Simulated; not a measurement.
# Phonons of CmSe2 (P4/nmm)

Question: is the lattice of CmSe2 (P4/nmm) stable, and if so, what are its coupling constant and resistivity?

Program: an electronic-structure code. Level of theory: DFT PBE, scalar-relativistic, plane waves, PAW. Results are calculated unless marked as measured.

In doubt: an open 5f shell, unless half filled, can sit in one of many states, so energies may not be the lowest and differences between runs may mislead.

## 1. Set-up

It takes space group P4/nmm (No. 129, tetragonal). Conventional cell: a = 4.096 Å, b = 4.096 Å, c = 8.369 Å, α = 90.00°, β = 90.00°, γ = 90.00°. Cm has 9 Se at 3.01 to 3.05 Å nearest. Nearest to Se lie 4 Se at 2.90 Å and 4 Cm at 3.05 Å. Se has 5 Cm at 3.01 Å nearest. Farther neighbours and most contacts between anions are not listed.

## 2. Quick single point

A single point on a coarse mesh shows the starting pressure, whether the crystal is a metal and what a step costs.

The input, input.yaml:

```yaml
crystal:
  lattice:
    - [4.096, 0.0, 0.0]
    - [0.0, 4.096, 0.0]
    - [0.0, 0.0, 8.369]
  atoms:
    - { symbol: Cm, position: [0.5, 0.0, 0.27], spin: 7.0 }
    - { symbol: Cm, position: [0.0, 0.5, 0.73], spin: 7.0 }
    - { symbol: Se, position: [0.0, 0.0, 0.0] }
    - { symbol: Se, position: [0.5, 0.5, 0.0] }
    - { symbol: Se, position: [0.5, 0.0, 0.63] }
    - { symbol: Se, position: [0.0, 0.5, 0.37] }
kpoints:
  mp_grid: { grid: [4, 4, 2] }
hamiltonian:
  xc: pbe
scf:
  occupations: { method: gaussian, width: 0.1 }
  lower_state_search: "off"
output:
  forces: true
  stress: true
  eigenvalues: true
  populations: true
magnetization:
  spin_polarized: true
```

Launch:

```console
$ dft run input.yaml --threads 4 --pin off --max-ram 20480MiB --backend cpu --events-out ev --progress --plain --runs-dir out
```

Numbers of over 12 decimals in the logs are rounded to 6 here.

What it wrote:

```text
[the first part of the log is left out]
  E_vpaw       = -85.179987  (= ΣTr[D̂ρ^β])
  E_aug_tail   = -0.002458  (compensation charges beyond the density's cutoff)
  E_ewald      = -11971.063094
  E_smearing   = -0.010433  (= −TS)
  E_closure    = 0.000000  (closes the sum)
  Σ components = -54273.706374   (vs F -54273.706374, Δ=0.00e0)
--- Forces (eV/Å), atoms counted from 1 ---
  atom   1  Cm     0.00000000     0.00000000     0.40570843
  atom   2  Cm     0.00000000     0.00000000    -0.40570843
  atom   3  Se     0.00000000     0.00000000     0.00000000
  atom   4  Se     0.00000000     0.00000000     0.00000000
  atom   5  Se     0.00000000     0.00000000     0.08894687
  atom   6  Se     0.00000000     0.00000000    -0.08894687
  max |Σ_I F_I| component: 0.00e0 eV/Å
--- Stress (GPa, compression-positive) ---
        1.375346       0.000000       0.000000
        0.000000       1.375346       0.000000
        0.000000       0.000000       3.067598
  P = ⅓ Tr σ = 1.9394 GPa (19.394 kbar)
--- Band table (eV; the first three rows and the last of 24) ---
  k-point 0 ↑: bands = ["-38.6730", "-38.6726", "-35.2405", "-35.2333", "-35.2234", "-35.2118", "-35.1329", "-35.1329", "-35.1282", "-35.1282", "-35.0998", "-35.0896", "-34.0192", "-34.0186", "-34.0137", "-34.0134", "-33.9992", "-33.9992", "-33.9985", "-33.9985", "-33.9965", "-33.9962", "-8.8087", "-8.6670", "-8.6123", "-8.6123", "-8.5979", "-8.5979", "-1.9882", "0.1830", "0.6795", "1.6799", "7.6298", "8.1292", "8.12 [...]
  k-point 1 ↑: bands = ["-38.6729", "-38.6727", "-35.2405", "-35.2333", "-35.2234", "-35.2118", "-35.1329", "-35.1329", "-35.1282", "-35.1282", "-35.0998", "-35.0896", "-34.0192", "-34.0186", "-34.0137", "-34.0134", "-33.9992", "-33.9992", "-33.9985", "-33.9985", "-33.9965", "-33.9962", "-8.7431", "-8.7361", "-8.6076", "-8.6076", "-8.6026", "-8.6026", "-1.9016", "-0.0548", "0.7904", "1.6800", "7.8704", "8.1319", "8.1 [...]
  k-point 2 ↑: bands = ["-38.6716", "-38.6714", "-35.2364", "-35.2318", "-35.2248", "-35.2161", "-35.1322", "-35.1322", "-35.1289", "-35.1289", "-35.0983", "-35.0911", "-34.0192", "-34.0187", "-34.0136", "-34.0134", "-33.9991", "-33.9991", "-33.9986", "-33.9986", "-33.9965", "-33.9963", "-8.7675", "-8.7281", "-8.7185", "-8.6656", "-8.5977", "-8.5875", "-1.5564", "0.4278", "0.8605", "0.9432", "7.4759", "8.5766", "8.66 [...]
  k-point 11 ↓: bands = ["-35.2267", "-35.2267", "-35.2256", "-35.2256", "-35.1376", "-35.1376", "-35.1295", "-35.1295", "-35.0974", "-35.0974", "-34.9288", "-34.9288", "-34.0209", "-34.0209", "-34.0165", "-34.0165", "-34.0011", "-34.0011", "-34.0002", "-34.0002", "-33.9970", "-33.9970", "-6.1676", "-6.1676", "-6.1460", "-6.1460", "-6.0089", "-6.0089", "-0.0519", "-0.0519", "0.6901", "0.6901", "6.6049", "6.6049", "9. [...]
--- Löwdin populations: 6 sites ---
  site symbol       q [e]    m [muB]
     0     Cm     17.7432     6.9798
     1     Cm     17.7432     6.9798
     2     Se     15.9669    -0.0152
     3     Se     15.9669    -0.0152
     4     Se     16.2094    -0.0202
     5     Se     16.2094    -0.0202
  spilling = 0.001611 (of n_electrons = 100.000000)
```

It took 9.7 s on 4 threads of Arm Neoverse V1, shared host; peak memory 0.63 GiB; 33 s of CPU time.

This step gave:

- magnetization: 13.90 μB
- absolute magnetization: 14.03 μB
- site moments: 6.698, 6.698, -0.006596, -0.006596, -0.005052, -0.005052 μB
- pressure: 1.939 GPa
- volume per atom: 23.40 Å³/atom
- metallic on mesh: yes
- gap on the k-mesh: 0 eV

The start is at 1.9 GPa on this mesh and has no gap.

## 3. Relaxation

The volume is held at the measured value and the cell's shape and atoms relax.

The input, input.yaml:

```yaml
crystal:
  lattice:
    - [4.096, 0.0, 0.0]
    - [0.0, 4.096, 0.0]
    - [0.0, 0.0, 8.369]
  atoms:
    - { symbol: Cm, position: [0.5, 0.0, 0.27], spin: 7.37 }
    - { symbol: Cm, position: [0.0, 0.5, 0.73], spin: 7.37 }
    - { symbol: Se, position: [0.0, 0.0, 0.0] }
    - { symbol: Se, position: [0.5, 0.5, 0.0] }
    - { symbol: Se, position: [0.5, 0.0, 0.63] }
    - { symbol: Se, position: [0.0, 0.5, 0.37] }
kpoints:
  mp_grid: { grid: [6, 6, 4] }
hamiltonian:
  xc: pbe
scf:
  occupations: { method: gaussian, width: 0.1 }
output:
  forces: true
  stress: true
  eigenvalues: true
  populations: true
magnetization:
  spin_polarized: true
relax:
  adjacent_minimum: "off"
  f_tol: 0.005
  max_steps: 80
  cell: { stress_tol: 0.05, fix: [volume] }
```

What it wrote:

```text
Cm: projections on atomic orbitals take those of the free atom [Xe 4f14 5d10] 5f7 6s2 6p6 6d1 7s2, of charge +0.00 (hamiltonian.pseudopotentials.projection_atoms); the dataset's partial waves leave at most 1.5e-4 of an orbital's norm unspanned inside its sphere
[...]
Crystal: 6 atoms, lattice volume = 140.409 Å³
Basis set: ecut = 420 eV, 2731 PW (Γ), exchange–correlation on 60×60×120 points (8 copies of the dense FFT grid, shifted against one another)
Bands: 69, of which v1, the nominal top of the filled ones, is band 50 counted from 1 (49 counted from 0)
Symmetry: 16 space group operations
[...]
k-points: 30 of 144
[...]
Starting moments: Σ|m| = 14.74 μB on 2 of 6 sites
[...]
SCF iter   1: F=—  HF=-54281.420269 eV  |F-HF|=—  |Δ(HF+E_count)|=         —  Δρ=5.30e-2 (↑5.01e-2 ↓5.30e-2)  dr2=4.94e1  dr2_m=6.16e-2  M=13.563 μB ∫|m|=14.114 μB  β_m=0.30  ethr=3.10e-3  ⟨swp⟩=5.7  Hψ=14910  notcnv=0
[...]
spin=Collinear: Kerker preconditioning applied to the charge; magnetization (m = ρ↑ − ρ↓) channel mixes plain (no charge-response kernel on spin).
SCF iter   2: F=—  HF=-54277.872908 eV  |F-HF|=—  |Δ(HF+E_count)|=    3.55e0  Δρ=3.69e-2 (↑3.06e-2 ↓3.69e-2)  dr2=2.40e1  dr2_m=5.59e-2  M=13.423 μB ∫|m|=13.865 μB  β_m=0.54  ethr=3.10e-3  ⟨swp⟩=2.2  Hψ=7249  notcnv=0  defer=407
[...]
SCF iter  14: F=-54273.793623 eV  HF=-54273.793623 eV  |F-HF|=2.95e-9  |Δ(HF+E_count)|=   8.93e-9  Δρ=1.12e-6 (↑8.58e-7 ↓1.12e-6)  dr2=3.90e-9  dr2_m=6.65e-10  M=13.827 μB ∫|m|=14.051 μB  ethr=4.22e-11  ⟨swp⟩=8.2  Hψ=18852  notcnv=0
SCF 1 converged in 14 iterations: F = -54273.793623 eV  dr2 = 3.90e-9
[...]
relax step   1: F+E_penalty+E_count = -54273.79362275 eV  Δ(F+E_penalty+E_count) = +0.000e0 eV  max|allowed force component| = 3.277e-1 eV/Å  Δτ_max = 0.0000 Å  P = +1.954 GPa  Ω = 140.409 Å³  fix = [volume]  reactions: volume +1.954 GPa  (14 SCF iters, dr2 threshold 1.00e-7 eV, accepted)
Basis set: ecut = 420 eV, 2741 PW (Γ), exchange–correlation on 60×60×120 points (8 copies of the dense FFT grid, shifted against one another)
[...]
Starting moments: Σ|m| = 14.74 μB on 2 of 6 sites; this step starts from the density that it was given
[...]
iter 1 solved again at ethr=5.14e-4 eV; its pass at ethr=3.10e-3 eV (dr2=5.14e-1 eV) is discarded
[...]
SCF iter  12: F=-54273.779110 eV  HF=-54273.779110 eV  |F-HF|=4.06e-9  |Δ(HF+E_count)|=   1.34e-8  Δρ=1.88e-6 (↑7.22e-7 ↓1.88e-6)  dr2=6.78e-9  dr2_m=1.43e-9  M=13.848 μB ∫|m|=14.041 μB  ethr=7.21e-11  ⟨swp⟩=1.0  Hψ=11444  notcnv=0
SCF 2 converged in 12 iterations: F = -54273.779110 eV  dr2 = 6.78e-9
relax step   2: F+E_penalty+E_count = -54273.77910972 eV  Δ(F+E_penalty+E_count) = +1.451e-2 eV  max|allowed force component| = 4.633e-1 eV/Å  Δτ_max = 0.0884 Å  P = +2.030 GPa  Ω = 140.409 Å³  energy of the carried Pulay correction = -8.322e-18 eV  fix = [volume]  (12 SCF iters, dr2 threshold 6.00e-7 eV, rejected (line search))
Basis set: ecut = 420 eV, 2733 PW (Γ), exchange–correlation on 60×60×120 points (8 copies of the dense FFT grid, shifted against one another)
[...]
SCF iter  17: F=-54273.807813 eV  HF=-54273.807813 eV  |F-HF|=0.00e0  |Δ(HF+E_count)|=    0.00e0  Δρ=5.42e-9 (↑4.83e-9 ↓5.42e-9)  dr2=2.12e-13  dr2_m=1.05e-14  M=13.837 μB ∫|m|=14.051 μB  ethr=1.00e-12  ⟨swp⟩=2.0  Hψ=10217  notcnv=0
the search or the solves at the SCF's close seem to have found levels that the self-consistency loop had missed (the run counts 1). By its estimate they hold under 1e-12 electrons; where the run keeps them, the occupations were computed again with them
SCF 3 converged in 17 iterations: F = -54273.807813 eV  dr2 = 2.12e-13
relax step   3: F+E_penalty+E_count = -54273.80781303 eV  Δ(F+E_penalty+E_count) = -1.419e-2 eV  max|allowed force component| = 1.600e-2 eV/Å  Δτ_max = 0.0367 Å  P = +1.950 GPa  Ω = 140.409 Å³  energy of the carried Pulay correction = -5.825e-17 eV  fix = [volume]  reactions: volume +1.950 GPa  (17 SCF iters, accepted)
[...]
relax step   4: F+E_penalty+E_count = -54273.80785915 eV  Δ(F+E_penalty+E_count) = -4.613e-5 eV  max|allowed force component| = 2.834e-3 eV/Å  Δτ_max = 0.0017 Å  P = +1.951 GPa  Ω = 140.409 Å³  energy of the carried Pulay correction = -3.329e-17 eV  fix = [volume]  reactions: volume +1.951 GPa  (7 SCF iters, dr2 threshold 1.60e-8 eV, accepted)
[...]
SCF iter   7: F=-54273.807847 eV  HF=-54273.807847 eV  |F-HF|=4.37e-11  |Δ(HF+E_count)|=  4.37e-11  Δρ=8.04e-8 (↑4.55e-8 ↓8.04e-8)  dr2=3.67e-11  dr2_m=5.94e-13  M=13.836 μB ∫|m|=14.052 μB  ethr=1.00e-12  ⟨swp⟩=2.2  Hψ=11475  notcnv=0
SCF 5 converged in 7 iterations: F = -54273.807847 eV  dr2 = 3.67e-11
relax step   5: F+E_penalty+E_count = -54273.80784698 eV  Δ(F+E_penalty+E_count) = +1.218e-5 eV  max|allowed force component| = 2.813e-3 eV/Å  Δτ_max = 0.0000 Å  P = +1.951 GPa  Ω = 140.409 Å³  fix = [volume]  reactions: volume +1.951 GPa  stress off target by 1.37e-2 GPa on what of the cell is left free  SCF on the basis re-selected at this cell (its energy is not comparable with the rows above)  (7 SCF iters)
basis re-selected at this cell: Δ(F+E_penalty+E_count) = +1.218e-5 eV, ΔP = +0.001 GPa vs the last step (what re-selecting the basis moved, of the pressure what is left beyond the Pulay correction that the steps carried, after the strain that the cell walked since its last selection, with what the two solves' SCF thresholds leave and, on support functions, any second-order correction that the steps lacked; it is no m [...]
SCF converged after 7 iterations
Magnetization: 13.8359 μB (56.9180 up, 43.0820 down)
Absolute magnetization: 14.0470 μB (∫|ρ↑−ρ↓|, with the PAW one-centre terms)
[...]
Per-site moments (μB) at R_I (Å): [(6.688516, 1.236504), (6.688516, 1.236504), (-0.032997, 1.192811), (-0.032997, 1.192811), (-0.00111607, 1.236504), (-0.00111607, 1.236504)]
Free energy (F): -54273.807847 eV
[...]
Internal energy: -54273.800456 eV  (E = F + TS)
E sigma→0 (E₀):  -54273.804152 eV
Entropy (-TS):   -0.007391 eV (-1.232 meV/atom)
Fermi energy:    13.184152 eV
[...]
--- Forces (eV/Å), atoms counted from 1 ---
  atom   1  Cm     0.00000000     0.00000000    -0.00277110
  atom   2  Cm     0.00000000     0.00000000     0.00277110
  atom   3  Se     0.00000000     0.00000000     0.00000000
  atom   4  Se     0.00000000     0.00000000     0.00000000
  atom   5  Se     0.00000000     0.00000000     0.00281318
  atom   6  Se     0.00000000     0.00000000    -0.00281318
  max |Σ_I F_I| component: 1.73e-18 eV/Å
--- Stress (GPa, compression-positive) ---
        1.944422      -0.000000       0.000000
       -0.000000       1.944422       0.000000
        0.000000       0.000000       1.965012
  P = ⅓ Tr σ = 1.9513 GPa (19.513 kbar)
--- Band table (eV; the first three rows and the last of 60) ---
  k-point 0 ↑: bands = [... 46 lower, 10.2513, 10.3268, 10.3448, 10.3448, 11.0263, 11.2861, 11.2861, 12.5234, ... 15 higher]
  k-point 1 ↑: bands = [... 46 lower, 10.2347, 10.3438, 10.3930, 10.3930, 10.9403, 11.2484, 11.2484, 11.8635, ... 15 higher]
  k-point 2 ↑: bands = [... 46 lower, 10.2500, 10.3728, 10.4312, 10.4312, 10.8574, 11.2099, 11.2099, 11.2359, ... 15 higher]
  k-point 29 ↓: bands = [... 46 lower, 14.0087, 14.0087, 14.0148, 14.0148, 14.0781, 14.0781, 14.2357, 14.2357, ... 15 higher]
--- Relaxed structure (4 steps of the walk, 3 accepted, 1 SCFs on fresh bases) ---
  F+E_penalty+E_count = -54273.80784698 eV   max|allowed force component| = 2.813e-3 eV/Å   (the final SCF, on the basis selected at the relaxed cell)
  cell:  # Å, volume = 140.4085 Å³
    - [4.089427, 0, 0.0]
    - [0, 4.089427, 0.0]
    - [0.0, 0.0, 8.395923]
  atoms:
    - { symbol: Cm, position: [0.5, 0, 0.274173] }
    - { symbol: Cm, position: [0, 0.5, 0.725827] }
    - { symbol: Se, position: [0, 0, 0] }
    - { symbol: Se, position: [0.5, 0.5, 0] }
    - { symbol: Se, position: [0.5, 0, 0.631755] }
    - { symbol: Se, position: [0, 0.5, 0.368245] }
--- Löwdin populations: 6 sites ---
  site symbol       q [e]    m [muB]
     0     Cm     17.7400     6.9733
     1     Cm     17.7400     6.9733
     2     Se     15.9830    -0.0459
     3     Se     15.9830    -0.0459
     4     Se     16.1976    -0.0155
     5     Se     16.1976    -0.0155
  spilling = 0.001586 (of n_electrons = 100.000000)
```

It took 76 s on 4 threads; peak memory 0.84 GiB.

The steps of the relaxation:

```tsv
step	energy less that of the first step (eV)	largest force component (eV/Å)	pressure (GPa)	volume (Å³)
1	0.0000	0.3277	1.95	140.41
2	0.0145	0.4633	2.03	140.41
3	-0.0142	0.0160	1.95	140.41
4	-0.0142	0.0028	1.95	140.41
5*	-0.0142	0.0028	1.95	140.41
```

Relaxation steps marked * repeat the geometry before them on a plane-wave basis chosen anew for their cell, so energy and pressure can jump there. Relaxation step 2 was tried and not accepted.

The run keeps the 16 symmetry operations that it works with, so distortions that break them were not tested.

```tsv
conventional cell, symmetrised	before	after	change
a (Å)	4.096	4.089	-0.2 %
b (Å)	4.096	4.089	-0.2 %
c (Å)	8.369	8.396	+0.3 %
volume (Å³/atom)	23.40	23.40	+0.0 %
```

The atoms that moved most (Å, as changes of fractional coordinates times the final cell):

```tsv
atom	dx	dy	dz	length
Cm1	0.000	0.000	0.035	0.035
Cm2	0.000	0.000	-0.035	0.035
Se5	0.000	0.000	0.015	0.015
Se6	0.000	0.000	-0.015	0.015
```

The relaxed structure:

```cif
data_structure
_symmetry_space_group_name_H-M 'P 1'
_symmetry_Int_Tables_number 1
_cell_length_a 4.0894
_cell_length_b 4.0894
_cell_length_c 8.3959
_cell_angle_alpha 90.000
_cell_angle_beta 90.000
_cell_angle_gamma 90.000
_cell_volume 140.41
loop_
_atom_site_label
_atom_site_type_symbol
_atom_site_fract_x
_atom_site_fract_y
_atom_site_fract_z
_atom_site_occupancy
Cm1 Cm 0.50000 0.00000 0.27417 1
Cm2 Cm 0.00000 0.50000 0.72583 1
Se3 Se 0.00000 0.00000 0.00000 1
Se4 Se 0.50000 0.50000 0.00000 1
Se5 Se 0.50000 0.00000 0.63175 1
Se6 Se 0.00000 0.50000 0.36825 1
```

This step gave:

```
magnetization          : 13.84 μB
absolute magnetization : 14.05 μB
site moments           : 6.689, 6.689, -0.03300, -0.03300, -0.001116, -0.001116 μB
pressure               : 1.951 GPa
```

The largest force is now 0.0028 eV/Å and the largest stress component 2.0 GPa.

## 4. Relaxing tightly for phonons

Residual forces and stress shift phonon frequencies, so the cell is relaxed again, with tight thresholds and the mesh and smearing of this input.

The input, input.yaml:

```yaml
crystal:
  lattice:
    - [4.0894274386, 0.0, 0.0]
    - [0.0, 4.0894274386, 0.0]
    - [0.0, 0.0, 8.3959230693]
  atoms:
    - { symbol: Cm, position: [0.5, 0.0, 0.2741734562], spin: 7.36 }
    - { symbol: Cm, position: [0.0, 0.5, 0.7258265438], spin: 7.36 }
    - { symbol: Se, position: [0.0, 0.0, 0.0] }
    - { symbol: Se, position: [0.5, 0.5, 0.0] }
    - { symbol: Se, position: [0.5, 0.0, 0.6317546615] }
    - { symbol: Se, position: [0.0, 0.5, 0.3682453385] }
kpoints:
  mp_grid: { grid: [8, 8, 3] }
hamiltonian:
  xc: pbe
scf:
  occupations: { method: gaussian, width: 0.15 }
output:
  forces: true
  stress: true
  eigenvalues: true
  populations: true
magnetization:
  spin_polarized: true
relax:
  adjacent_minimum: "off"
  f_tol: 0.001
  max_steps: 60
  cell: { stress_tol: 0.01, fix: [volume] }
```

What it wrote:

```text
[the first part of the log is left out]
  max |Σ_I F_I| component: 0.00e0 eV/Å
--- Stress (GPa, compression-positive) ---
        1.919092       0.000000       0.000000
        0.000000       1.919092       0.000000
        0.000000       0.000000       1.916773
  P = ⅓ Tr σ = 1.9183 GPa (19.183 kbar)
--- Band table (eV; the first three rows and the last of 60) ---
[...]
--- Relaxed structure (3 steps of the walk, 2 accepted, 1 SCFs on fresh bases) ---
[...]
cell:  # Å, volume = 140.4085 Å³
    - [4.089775, 0, 0.0]
    - [0, 4.089775, 0.0]
    - [0.0, 0.0, 8.394496]
  atoms:
    - { symbol: Cm, position: [0.5, 0, 0.274080] }
    - { symbol: Cm, position: [0, 0.5, 0.725920] }
    - { symbol: Se, position: [0, 0, 0] }
    - { symbol: Se, position: [0.5, 0.5, 0.0] }
    - { symbol: Se, position: [0.5, 0, 0.631932] }
    - { symbol: Se, position: [0, 0.5, 0.368068] }
--- Löwdin populations: 6 sites ---
  site symbol       q [e]    m [muB]
     0     Cm     17.7389     6.9750
     1     Cm     17.7389     6.9750
     2     Se     15.9838    -0.0296
     3     Se     15.9838    -0.0296
     4     Se     16.1979    -0.0184
     5     Se     16.1979    -0.0184
  spilling = 0.001587 (of n_electrons = 100.000000)
```

It took 53 s on 4 threads; peak memory 0.84 GiB.

Little changed from the start: no atom moved by 0.005 Å and no cell edge by 0.1 %.

This step gave:

| Property | Result |
| --- | --- |
| magnetization | 13.87 μB |
| absolute magnetization | 14.03 μB |
| site moments | 6.691, 6.691, -0.01866, -0.01866, -0.003820, -0.003820 μB |
| pressure | 1.918 GPa |

The largest force is now 6.3e-4 eV/Å and the largest stress component 1.9 GPa; the volume is held.

(Part 1 of 2 ends here.)

[Logs are printed without paths, hosts, clocks, repeated set-up lines and the standing remarks that a program may print on its own settings, such as how far it seeks lower states.]

[Hosts, paths, dates, database ids (printed as entryN), source tags and the programs' standing remarks are cut or masked in the printed files.]
